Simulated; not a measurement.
# Tl2ReCl6 (started from the K2PtCl6 type) (Fm-3m): how robust is the cRPA U?

What does U in Tl2ReCl6 (started from the K2PtCl6 type) (Fm-3m) depend on besides the window?

Calculated with an electronic-structure code; constrained RPA on PBEsol, plane waves, PAW.

Report form: the programs' logs are mostly left out.

The structure was built from a prototype and need not be the compound's stable phase.

### Step 1. Starting point

Symmetry: Fm-3m, No. 225, cubic system. The conventional cell has a = 9.612 Å, b = 9.612 Å, c = 9.612 Å, α = 90.00°, β = 90.00°, γ = 90.00°. Nearest to Tl lie 12 Cl at 3.40 Å. Re has 6 Cl at 2.32 Å nearest. Cl has 1 Re at 2.32 Å nearest. Farther neighbours and most contacts between anions are not listed.

The structure was relaxed with PBEsol. The structure type comes from a generator and need not be one that this composition takes. The structure was generated from a model, not taken from a measurement. The runs that relaxed it are not among those shown. The program's search for lower electronic states was switched off, so nothing shows that the state found is the lowest. Spin-orbit coupling is left out unless a step names it. The default PAW set here is soft_2. Its files were made with PBE.

### Step 2. Base: Re t2g, bands v2 to c1, 2×2×2 mesh, medium accuracy

Constrained RPA screens the interaction with every transition except those inside the target bands, which a later many-body model would treat itself.

The input, input.yaml:

```yaml
crystal:
  lattice:
    - [4.80582603, 0.0, 4.80582603]
    - [4.80582603, 4.80582603, 0.0]
    - [0.0, 4.80582603, 4.80582603]
  atoms:
    - { symbol: Tl, position: [0.25, 0.25, 0.25] }
    - { symbol: Tl, position: [0.75, 0.75, 0.75] }
    - { symbol: Re, position: [0.0, 0.0, 0.0] }
    - { symbol: Cl, position: [0.2416794633, 0.2416794633, 0.7583205367] }
    - { symbol: Cl, position: [0.7583205367, 0.7583205367, 0.2416794633] }
    - { symbol: Cl, position: [0.2416794633, 0.7583205367, 0.2416794633] }
    - { symbol: Cl, position: [0.7583205367, 0.2416794633, 0.7583205367] }
    - { symbol: Cl, position: [0.7583205367, 0.2416794633, 0.2416794633] }
    - { symbol: Cl, position: [0.2416794633, 0.7583205367, 0.7583205367] }
kpoints:
  mp_grid: { grid: [4, 4, 4] }
hamiltonian:
  xc: pbesol
scf:
  occupations: { method: gaussian, width: 0.08 }
  n_extra_bands: 19
  max_iter: 150
  lower_state_search: "off"
output:
  crpa:
    kmesh: [2, 2, 2]
    target_bands: [v2, c1]
    projections: [{ species: Re, l: d, shell: 5, orbitals: [dxz, dyz, dxy] }]
  local_orbitals:
    kmesh: [4, 4, 4]
    orbitals: [{ species: Re, l: d, shell: 5, orbitals: [dxz, dyz, dxy] }]
    window: { bands: [v2, c1] }
    seedname: lo
```

Launch:

```bash
dft run input.yaml --threads 4 --pin off --max-ram 14745MiB --backend cpu --events-out ev --progress --plain --runs-dir out
```

Elapsed: 20 s, on 4 threads of Arm Neoverse V2, shared host; peak memory 1 GiB; 75 s of CPU time.

Numbers from this step:

```yaml
u: 2.460 eV
u_prime_inter_orbital: 1.945 eV
j: 0.2165 eV
bare_v: 9.716 eV
bare_j: 0.3160 eV
stated_bound_on_u: 0.005316 eV
u_over_bare_v: 0.2532
electrons_in_the_window: 3.000
head_of_the_constrained_inverse_dielectric_matrix: 0.1956
least_eigenvalue_of_the_projection_s_overlap: 0.5921
target_functions: 3
bands_in_the_sums: 86
r_m_s_miss_of_the_model_bands: 0.001884 eV
width_of_the_target_bands: 0.8615 eV
weight_of_the_projected_orbitals_in_the_window: 0.6721
```

On the Re t2g shell, screening brings the on-site interaction from 9.7 eV down to U = 2.46 eV.

### Step 3. Changed: 4×4×4 mesh

input.yaml, as its differences from that of step 2:

```diff
@@ -26,9 +26,4 @@
   crpa:
-    kmesh: [2, 2, 2]
+    kmesh: [4, 4, 4]
     target_bands: [v2, c1]
     projections: [{ species: Re, l: d, shell: 5, orbitals: [dxz, dyz, dxy] }]
-  local_orbitals:
-    kmesh: [4, 4, 4]
-    orbitals: [{ species: Re, l: d, shell: 5, orbitals: [dxz, dyz, dxy] }]
-    window: { bands: [v2, c1] }
-    seedname: lo
```

It took 3.2 min on 4 threads; peak memory 1.4 GiB.

Numbers from this step:

```yaml
u: 2.491 eV
u_prime_inter_orbital: 1.981 eV
j: 0.2150 eV
bare_v: 9.535 eV
bare_j: 0.3143 eV
stated_bound_on_u: 0.005662 eV
u_over_bare_v: 0.2612
electrons_in_the_window: 3.000
head_of_the_constrained_inverse_dielectric_matrix: 0.2291
least_eigenvalue_of_the_projection_s_overlap: 0.5921
target_functions: 3
bands_in_the_sums: 86
width_of_the_target_bands: 0.8615 eV
weight_of_the_projected_orbitals_in_the_window: 0.6721
```

On the Re t2g shell, screening brings the on-site interaction from 9.5 eV down to U = 2.49 eV.

### Step 4. Changed: accuracy high

input.yaml, as its differences from that of step 3:

```diff
@@ -26,4 +26,5 @@
   crpa:
-    kmesh: [4, 4, 4]
+    kmesh: [2, 2, 2]
     target_bands: [v2, c1]
     projections: [{ species: Re, l: d, shell: 5, orbitals: [dxz, dyz, dxy] }]
+    accuracy: high
```

It took 33 s on 4 threads; peak memory 1.2 GiB; 2.1 min of CPU time.

This step gave:

- U: 2.461 eV
- U prime (inter-orbital): 1.946 eV
- J: 0.2166 eV
- bare V: 9.716 eV
- bare J: 0.3160 eV
- stated bound on U: 2.92e-4 eV
- U over bare V: 0.2533
- electrons in the window: 3.000
- head of the constrained inverse dielectric matrix: 0.1957
- least eigenvalue of the projection's overlap: 0.5921
- target functions: 3
- bands in the sums: 86
- width of the target bands: 0.8615 eV
- weight of the projected orbitals in the window: 0.6721

On the Re t2g shell, screening brings the on-site interaction from 9.7 eV down to U = 2.46 eV.

### Step 5. Changed: sums over states

input.yaml, as its differences from that of step 4:

```diff
@@ -29,2 +29,4 @@
     projections: [{ species: Re, l: d, shell: 5, orbitals: [dxz, dyz, dxy] }]
-    accuracy: high
+    accuracy: sum_over_states
+    n_empty_bands: 168
+    ecut_chi: 70
```

Elapsed: 8 s, on 4 threads; peak memory 1 GiB; 29 s of CPU time.

This variant gives U = 2.51 eV against 2.46 eV. It is a finite sum over empty states with no bound on its error and stays out of the table below.

### Step 6. Changed: a keyword of another program

input.yaml, as its differences from that of step 5:

```diff
@@ -29,4 +29,2 @@
     projections: [{ species: Re, l: d, shell: 5, orbitals: [dxz, dyz, dxy] }]
-    accuracy: sum_over_states
-    n_empty_bands: 168
-    ecut_chi: 70
+    LDISENTANGLED: 1
```

Run time: 0.02 s. Hardware: 4 threads; peak memory 0.023 GiB.

The program refused the input before any cycle.

The program's message: “Error: YAML parse error: error: line 30 column 5: unknown field `LDISENTANGLED`, expected one of accuracy, bounded_pairs, pair_densities, n_empty_bands, n_guard_bands, ecut_chi, kmesh, target_bands, p …”

The fault put into this input: a keyword of another program.

### Step 7. Changed: volume -6 %

The cell differs from the one that the last finished run ended in (a 6.796 → 6.658 Å, b 6.796 → 6.658 Å, c 6.796 → 6.658 Å).

input.yaml, as its differences from that of step 6:

```diff
@@ -2,5 +2,5 @@
   lattice:
-    - [4.80582603, 0.0, 4.80582603]
-    - [4.80582603, 4.80582603, 0.0]
-    - [0.0, 4.80582603, 4.80582603]
+    - [4.7077204199, 0.0, 4.7077204199]
+    - [4.7077204199, 4.7077204199, 0.0]
+    - [0.0, 4.7077204199, 4.7077204199]
   atoms:
@@ -29,2 +29,6 @@
     projections: [{ species: Re, l: d, shell: 5, orbitals: [dxz, dyz, dxy] }]
-    LDISENTANGLED: 1
+  local_orbitals:
+    kmesh: [4, 4, 4]
+    orbitals: [{ species: Re, l: d, shell: 5, orbitals: [dxz, dyz, dxy] }]
+    window: { bands: [v2, c1] }
+    seedname: lo
```

Elapsed: 21 s, on 4 threads; peak memory 1 GiB.

This step gave:

- U: 2.316 eV
- U prime (inter-orbital): 1.823 eV
- J: 0.2059 eV
- bare V: 9.481 eV
- bare J: 0.3000 eV
- stated bound on U: 0.004969 eV
- U over bare V: 0.2443
- electrons in the window: 3
- head of the constrained inverse dielectric matrix: 0.1780
- least eigenvalue of the projection's overlap: 0.5608
- target functions: 3
- bands in the sums: 86
- r.m.s. miss of the model bands: 0.002743 eV
- width of the target bands: 1.018 eV
- weight of the projected orbitals in the window: 0.6538

On the Re t2g shell, screening brings the on-site interaction from 9.5 eV down to U = 2.32 eV.

### Step 8. Changed: LDA

This step: constrained RPA on LDA, plane waves, PAW.

input.yaml, as its differences from that of step 7:

```diff
@@ -2,5 +2,5 @@
   lattice:
-    - [4.7077204199, 0.0, 4.7077204199]
-    - [4.7077204199, 4.7077204199, 0.0]
-    - [0.0, 4.7077204199, 4.7077204199]
+    - [4.80582603, 0.0, 4.80582603]
+    - [4.80582603, 4.80582603, 0.0]
+    - [0.0, 4.80582603, 4.80582603]
   atoms:
@@ -18,3 +18,3 @@
 hamiltonian:
-  xc: pbesol
+  xc: lda
 scf:
@@ -29,6 +29 @@
     projections: [{ species: Re, l: d, shell: 5, orbitals: [dxz, dyz, dxy] }]
-  local_orbitals:
-    kmesh: [4, 4, 4]
-    orbitals: [{ species: Re, l: d, shell: 5, orbitals: [dxz, dyz, dxy] }]
-    window: { bands: [v2, c1] }
-    seedname: lo
```

Run time: 19 s. Hardware: 4 threads; peak memory 1 GiB; 70 s of CPU time.

Numbers from this step:

* U: 2.406 eV
* U prime (inter-orbital): 1.895 eV
* J: 0.2149 eV
* bare V: 9.681 eV
* bare J: 0.3142 eV
* stated bound on U: 0.005159 eV
* U over bare V: 0.2485
* electrons in the window: 3.000
* head of the constrained inverse dielectric matrix: 0.1892
* least eigenvalue of the projection's overlap: 0.5881
* target functions: 3
* bands in the sums: 86
* width of the target bands: 0.8792 eV
* weight of the projected orbitals in the window: 0.6698

On the Re t2g shell, screening brings the on-site interaction from 9.7 eV down to U = 2.41 eV.

### Step 9. Side by side

Times are wall times on 4 threads of Arm Neoverse V2, shared host, good to a factor of about two.

```
          run  bare V (eV)  U (eV)  J (eV)  bound on U (eV)  width (eV)     time
target window         9.72   2.460   0.216           0.0053        0.86     20 s
   4×4×4 mesh         9.53   2.491   0.215           0.0057        0.86  3.2 min
accuracy high         9.72   2.461   0.217           0.0003        0.86     33 s
  volume -6 %         9.48   2.316   0.206           0.0050        1.02     21 s
          LDA         9.68   2.406   0.215           0.0052        0.88     19 s
```

### Step 10. Results

```yaml
target_window: U 2.46 eV, J 0.22 eV
4x4x4_mesh: U 2.49 eV, J 0.21 eV
accuracy_high: U 2.46 eV, J 0.22 eV
volume_minus_6: U 2.32 eV, J 0.21 eV
lda: U 2.41 eV, J 0.21 eV
```

4×4×4 mesh moves U by +0.03 eV at 9.5 times the time. Accuracy high moves U by +0.001 eV (within the solver's bounds, for the mean over orbitals). Volume -6 % moves U by −0.14 eV. LDA moves U by −0.05 eV. The printed bound covers the solver alone, not the mesh. The parent state is non-magnetic and the interaction static (zero frequency); U depends on the window and the orbitals, so it belongs to this model alone. Spin-orbit coupling, which is strong for atoms this heavy, is left out. Coarse meshes can leave U off its limit, most where the target bands are metallic.

[Paths, hosts, dates, memory and timing lines, banners, echoed tables and standing remarks are left out of the program output.]

[Logs are printed without paths, hosts, clocks, repeated set-up lines and the standing remarks that a program may print on its own settings, such as how far it seeks lower states.]

[Runs of the session that timed out or met a known fault of the program may be left out.]

[Hosts, paths, dates, database ids (printed as entryN), source tags and the programs' standing remarks are cut or masked in the printed files.]
